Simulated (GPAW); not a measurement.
# Fe2 V5 Fe2 001: which magnetic order is lowest, part 2 of 2

Does Fe2 V5 Fe2 001 prefer parallel or opposed moments, or none?

GPAW 26.7.0; PBE; plane waves with GPAW's PAW setups, scalar-relativistic.

So far. Step 2 (Order 1, typed as ferro ++++): After 64 cycles the largest moment stands at 2.94 μB.

### 3. Run 2 (antiferro ++--)

Another pattern of signs weighs the neighbour shells otherwise.

Input file order2.py:

```python
import json
import numpy as np
from ase import Atoms
from ase.parallel import paropen, parprint
from gpaw import GPAW

atoms = Atoms(['Fe', 'Fe', 'V', 'V', 'V', 'V', 'V', 'Fe', 'Fe'],
    cell=[[3.024, 0.0, 0.0],
         [0.0, 3.024, 0.0],
         [0.0, 0.0, 23.433]],
    scaled_positions=[[0.0, 0.0, 0.256049],
         [0.5, 0.5, 0.311116],
         [0.0, 0.0, 0.37092],
         [0.5, 0.5, 0.43546],
         [0.0, 0.0, 0.5],
         [0.5, 0.5, 0.56454],
         [0.0, 0.0, 0.62908],
         [0.5, 0.5, 0.688884],
         [0.0, 0.0, 0.743951]],
    pbc=True,
    magmoms=[2.6, 2.6, 0.0, 0.0, 0.0, 0.0, 0.0, -2.6, -2.6])
atoms.calc = GPAW(mode={'name': 'pw', 'ecut': 450},
    xc='PBE',
    kpts={'size': (20, 20, 1), 'gamma': True},
    occupations={'name': 'fermi-dirac', 'width': 0.05},
    convergence={'density': 1e-05, 'energy': 1e-05},
    maxiter=250,
    mixer={'name': 'pulay', 'beta': 0.03, 'nmaxold': 8, 'weight': 100},
    symmetry={'tolerance': 1e-4},
    txt='order2.txt')
e = atoms.get_potential_energy(force_consistent=True)
res = {'free_energy': e, 'energy_sigma0': atoms.get_potential_energy(), 'fermi_energy': atoms.calc.get_fermi_level()}
res['moments'] = atoms.get_magnetic_moments().tolist()
res['total'] = atoms.get_magnetic_moment()
parprint('site moments (muB):', np.round(res['moments'], 3))
parprint(f"total moment: {res['total']:.3f} muB")
parprint(f'free energy: {e:.6f} eV')
atoms.calc.write('order2.gpw')
with paropen('results.json', 'w') as f:
    json.dump(res, f)
```

Launch:

```bash
OMP_NUM_THREADS=1 mpirun -n 4 gpaw python order2.py > order2.log
```

Numbers of over 12 decimals in the logs are rounded to 6 here.

What it wrote:

```text
site moments (muB): [ 2.945  1.975 -0.466  0.02   0.    -0.02   0.466 -1.975 -2.945]
total moment: 0.000 muB
free energy: -76.086323 eV

--- order2.txt ---
Input parameters:
  mode=PW(ecut=450),
  convergence={'density': 1e-05, 'energy': 1e-05},
  kpts=MonkhorstPack(size=(20, 20, 1), gamma=True),
  maxiter=250,
  mixer=Pulay(name='pulay', nmaxold=8, beta=0.03, weight=100, sigma=0.015, g_ss=None),
  occupations=Occupations(name='fermi-dirac', width=0.05),
  symmetry=Symmetry(tolerance=0.0001),
  xc=XC(name='PBE')

Diagonalizing LCAO Hamiltonian
Converting LCAO to pw mode
   .------.
  /|      |
 * |      |
 | |      |
 | |      |
 | |      |
 | |      |
 | |      |
 | |      |
 Fe|      |
 | | Fe   |
 | |      |
 | |      |
 V |      |
 | | V    |
 | |      |
 | |      |
 V | V    |
 | |      |
 | |      |
 V |      |
 | | Fe   |
 | |      |
 | |      |
 Fe|      |
 | |      |
 | |      |
 | |      |
 | |      |
 | .------.
 |/      /
 *------*

Atoms  # Å, Bohr magnetons
|   | symbol |        x |        y |         z |    initial magnetic moments |
|---|--------|----------|----------|-----------|-----------------------------|
| 0 |     Fe | 0.000000 | 0.000000 |  5.999996 | ( 0.0000,  0.0000,  2.6000) |
| 1 |     Fe | 1.512000 | 1.512000 |  7.290381 | ( 0.0000,  0.0000,  2.6000) |
| 2 |      V | 0.000000 | 0.000000 |  8.691768 | ( 0.0000,  0.0000,  0.0000) |
| 3 |      V | 1.512000 | 1.512000 | 10.204134 | ( 0.0000,  0.0000,  0.0000) |
| 4 |      V | 0.000000 | 0.000000 | 11.716500 | ( 0.0000,  0.0000,  0.0000) |
| 5 |      V | 1.512000 | 1.512000 | 13.228866 | ( 0.0000,  0.0000,  0.0000) |
| 6 |      V | 0.000000 | 0.000000 | 14.741232 | ( 0.0000,  0.0000,  0.0000) |
| 7 |     Fe | 1.512000 | 1.512000 | 16.142619 | ( 0.0000,  0.0000, -2.6000) |
| 8 |     Fe | 0.000000 | 0.000000 | 17.433004 | ( 0.0000,  0.0000, -2.6000) |

Unit cell  # Å
| periodic |        x |        y |         z |   lengths |    angles |
|----------|----------|----------|-----------|-----------|-----------|
|      yes | 3.024000 | 0.000000 |  0.000000 |  3.024000 | 90.000000 |
|      yes | 0.000000 | 3.024000 |  0.000000 |  3.024000 | 90.000000 |
|      yes | 0.000000 | 0.000000 | 23.433000 | 23.433000 | 90.000000 |

Number of symmetries: 8

BZ-sampling:
  Number of BZ points: 400
  Number of IBZ points: 66

  Monkhorst-Pack size: [20, 20, 1]
  Monkhorst-Pack shift: [0.025, 0.025, 0.0]

Plane wave coefficients: 4704
Cutoff: 450.000000 eV

Spin-components: 2 (collinear spins)
Bands:           63
Projectors:      54
Spin-degeneracy: 1
Datatype:        complex128

Parallelization:
  kpt:    4
  domain: 1
  band:   1

Density:
  Valence electrons: 97.0
  Components: 2
  Grid points: [ 15  15 120]
  Charge: 0.0  # |e|

Potential:
  Grid points: [ 15  15 120]

[... setups left out ...]
Reference energy: -267580.296210  # eV

eigensolver:
  PPCG
  Converge bands: occupied
  niter=2

density mixing:
  Pulay-Mixer
  Linear mixing parameters: 0.03
  Old densities: 8
  Fourier metric: weight=100, sigma=0.015

occupation numbers:
  Fermi-Dirac:
    width: 0.0500  # eV

poisson solver:
  ecut: 3600.000000  # eV

xc functional:
  name: PBE with 2 nearest neighbor stencil

convergence criteria:
- Maximum integral of absolute [dens]ity change: 1e-05 electrons / valence electron
- Maximum [total energy] change in last 3 cyles: 1e-05 eV / valence electron
- Maximum integral of absolute [eigenst]ate change: 4e-08 eV^2 / valence electron
maximum number of iterations: 250

SCF iterations
|iter     |      energy | eigst |  dens |  magmom |
|---------|-------------|-------|-------|---------|
|iter:   1|       0s |  -83.918115 | +0.68 |       |  +0.0000|
|iter:   2|      17s |  -83.521303 | +0.12 | -0.86 |  +0.0000|
|iter:   3|      33s |  -78.430822 | -0.77 | -0.72 |  +0.0000|
|iter:   4|      49s |  -77.690751 | -1.38 | -1.04 |  +0.0000|
|iter:   5|      66s |  -78.448966 | -1.12 | -1.06 |  +0.0000|
|iter:   6|      82s |  -76.216038 | -0.96 | -1.01 |  -0.0000|
|iter:   7|      99s |  -75.805427 | -1.53 | -1.16 |  +0.0000|
|iter:   8|     115s |  -75.675967 | -1.47 | -1.28 |  -0.0000|
|iter:   9|     131s |  -75.788540 | -2.15 | -1.37 |  +0.0000|
|iter:  10|     147s |  -75.764428 | -2.55 | -1.33 |  -0.0000|
[... 57 iterations left out ...]
|iter:  68|    1063s |  -76.039161c| -6.93 | -4.37 |  -0.0000|
|iter:  69|    1079s |  -76.039160c| -6.83 | -4.47 |  +0.0000|
|iter:  70|    1096s |  -76.039161c| -7.51c| -4.60 |  +0.0000|
|iter:  71|    1103s |  -76.039161c| -7.74c| -4.67 |  +0.0000|
|iter:  72|    1111s |  -76.039162c| -7.76c| -4.74 |  +0.0000|
|iter:  73|    1119s |  -76.039163c| -8.03c| -4.91 |  +0.0000|
|iter:  74|    1126s |  -76.039163c| -8.17c| -4.93 |  +0.0000|
|iter:  75|    1134s |  -76.039163c| -8.47c| -4.94 |  +0.0000|
|iter:  76|    1141s |  -76.039164c| -8.49c| -4.99 |  +0.0000|
|iter:  77|    1149s |  -76.039164c| -8.33c| -5.10c|  +0.0000|

Converged in 77 steps
Energy contributions relative to reference atoms: (reference = -267580.296210)

Energy contributions:
  Kinetic:           6.753159
  Coulomb:          -9.429961
  Zero:              1.234810
  External:          0.000000
  Xc:              -74.550013
  Entropy:          -0.094318
  Spinorbit:         0.000000
  ----------------------------
  Free energy:     -76.086323
  Extrapolated:    -76.039164

dipole moment: (-36.692619, -36.692619, -0.000461)  # |e|*Ang

Total magnetic moment: (0.000000, 0.000000, 0.000000)

Local magnetic moments
|        x |        y |         z |
|----------|----------|-----------|
| 0.000000 | 0.000000 |  2.945165 |  # Fe   0
| 0.000000 | 0.000000 |  1.974771 |  # Fe   1
| 0.000000 | 0.000000 | -0.466040 |  # V    2
| 0.000000 | 0.000000 |  0.020458 |  # V    3
| 0.000000 | 0.000000 |  0.000000 |  # V    4
| 0.000000 | 0.000000 | -0.020458 |  # V    5
| 0.000000 | 0.000000 |  0.466040 |  # V    6
| 0.000000 | 0.000000 | -1.974771 |  # Fe   7
| 0.000000 | 0.000000 | -2.945165 |  # Fe   8

Fermi level: 3.564
Eigenvalues  # (at kpt = [-0.000, -0.000, 0.000])
| band index |      eig [eV] | occ [0-1] |      eig [eV] | occ [0-1] |
|------------|---------------|-----------|---------------|-----------|
|          0 |       -60.657 |     1.000 |       -60.657 |     1.000 |
|        ... |               |           |               |           |
|         37 |         2.118 |     1.000 |         2.118 |     1.000 |
|         38 |         2.118 |     1.000 |         2.118 |     1.000 |
|         39 |         2.224 |     1.000 |         2.224 |     1.000 |
|         40 |         2.637 |     1.000 |         2.637 |     1.000 |
|         41 |         3.102 |     1.000 |         3.102 |     1.000 |
|         42 |         3.133 |     1.000 |         3.133 |     1.000 |
|         43 |         3.308 |     0.994 |         3.308 |     0.994 |
|         44 |         3.308 |     0.994 |         3.308 |     0.994 |
|         45 |         3.616 |     0.261 |         3.616 |     0.261 |
|         46 |         3.616 |     0.261 |         3.616 |     0.261 |
|         47 |         3.775 |     0.014 |         3.775 |     0.014 |
|         48 |         3.952 |     0.000 |         3.952 |     0.000 |
|         49 |         3.952 |     0.000 |         3.952 |     0.000 |
|         50 |         4.135 |     0.000 |         4.135 |     0.000 |
|         51 |         4.137 |     0.000 |         4.137 |     0.000 |
|         52 |         4.196 |     0.000 |         4.196 |     0.000 |
|        ... |               |           |               |           |
|         62 |         5.599 |     0.000 |         5.599 |     0.000 |

No gap
No difference between direct/indirect transitions
```

It took 20 min on 4 MPI ranks of Arm Neoverse V1, shared host; peak memory 1.6 GiB.

Spin moment in the augmentation sphere by atom:

| atom | spin moment in the augmentation sphere (μB) |
| --- | --- |
| Fe1 | 2.95 |
| Fe2 | 1.97 |
| V3 | -0.47 |
| V4 | 0.02 |
| V5 | 0.00 |
| V6 | -0.02 |
| V7 | 0.47 |
| Fe8 | -1.97 |
| Fe9 | -2.95 |

This step gave:

* magnetization: 0 μB
* final state: antiferromagnetic

It lies 2.90 meV a seeded atom over the first start, and its largest moment is 2.95 μB against 2.94 μB.

### 4. Run 3 (no spin polarisation)

This run holds no moments, which gives a state to set the others against.

nospin.py is the script of step 3 with these lines changed:

```diff
@@ -19,4 +19,3 @@
          [0.0, 0.0, 0.743951]],
-    pbc=True,
-    magmoms=[2.6, 2.6, 0.0, 0.0, 0.0, 0.0, 0.0, -2.6, -2.6])
+    pbc=True)
 atoms.calc = GPAW(mode={'name': 'pw', 'ecut': 450},
@@ -29,11 +28,7 @@
     symmetry={'tolerance': 1e-4},
-    txt='order2.txt')
+    txt='nospin.txt')
 e = atoms.get_potential_energy(force_consistent=True)
 res = {'free_energy': e, 'energy_sigma0': atoms.get_potential_energy(), 'fermi_energy': atoms.calc.get_fermi_level()}
-res['moments'] = atoms.get_magnetic_moments().tolist()
-res['total'] = atoms.get_magnetic_moment()
-parprint('site moments (muB):', np.round(res['moments'], 3))
-parprint(f"total moment: {res['total']:.3f} muB")
 parprint(f'free energy: {e:.6f} eV')
-atoms.calc.write('order2.gpw')
+atoms.calc.write('nospin.gpw')
 with paropen('results.json', 'w') as f:
```

Launch:

```bash
OMP_NUM_THREADS=1 mpirun -n 4 gpaw python nospin.py > nospin.log
```

What it wrote:

```text
free energy: -73.681395 eV

--- nospin.txt ---
Input parameters:
  mode=PW(ecut=450),
  convergence={'density': 1e-05, 'energy': 1e-05},
  kpts=MonkhorstPack(size=(20, 20, 1), gamma=True),
  maxiter=250,
  mixer=Pulay(name='pulay', nmaxold=8, beta=0.03, weight=100, sigma=0.015, g_ss=None),
  occupations=Occupations(name='fermi-dirac', width=0.05),
  symmetry=Symmetry(tolerance=0.0001),
  xc=XC(name='PBE')

[...]
|        ... |               |           |
|         39 |         2.153 |     2.000 |
|         40 |         2.673 |     2.000 |
|         41 |         2.809 |     1.999 |
|         42 |         2.809 |     1.999 |
[...]
|         52 |         3.631 |     0.000 |
|         53 |         3.631 |     0.000 |
|         54 |         3.854 |     0.000 |
|        ... |               |           |
|         62 |         5.029 |     0.000 |

No gap
No difference between direct/indirect transitions

[key lines of the parts left out:]
Free energy:     -73.681395
Converged in 40 steps
dipole moment: (-36.694832, -36.694832, -0.000461)  # |e|*Ang
Fermi level: 3.171
```

The job ended after 5.4 min (4 MPI ranks; peak memory 1.2 GiB).

Read from the output:

* final state: non-magnetic (no spin polarisation)

It lies 604 meV a seeded atom over the first start.

### 5. Energies of the orders

These are free energies at a smearing of 0.05 eV, so its entropy term is in the differences. They are divided by the number of seeded atoms, so that cells of unlike size compare.

Orders:

| start | final state | typed order kept | energy over the lowest (meV a seeded atom) | largest site moment (μB) | net moment (μB a primitive cell) | mesh matched | CPU time (s) |
| --- | --- | --- | --- | --- | --- | --- | --- |
| ferro ++++ | ferrimagnetic | yes | 0 | 2.945 | 8.886 | yes | 4037 |
| antiferro ++-- | antiferromagnetic | yes | 2.897 | 2.945 | 0 | yes | 4716 |
| no spin polarisation | non-magnetic | - | 604.1 | 0 | 0 | yes | 1300 |

### 6. Results

* lowest state found: ferrimagnetic (typed ferro ++++)
* largest site moment: 2.94 μB
* next state: antiferromagnetic, 2.90 meV a seeded atom higher
* energy gained by spin polarisation: 604 meV a seeded atom

What this shows: The lowest state found is ferrimagnetic, reached from the start ferro ++++, with moments up to 2.94 μB. The two lowest states lie so close that the mesh, the functional or spin–orbit coupling could swap them. Only 3 starts are shown; other collinear patterns, canted and longer-period orders are not.

[Logs and program files are shortened in this print: banners, set-up blocks, solver, clock and traceback lines can be left out without a mark of their own.]

[Logs are printed without paths, hosts, clocks, repeated set-up lines and the standing remarks that a program may print on its own settings, such as how far it seeks lower states.]

[Hosts, paths, dates, database ids (printed as entryN), source tags and the programs' standing remarks are cut or masked in the printed files.]

[Where a cell is said to come from a database of computed structures, the database is the Materials Project.]
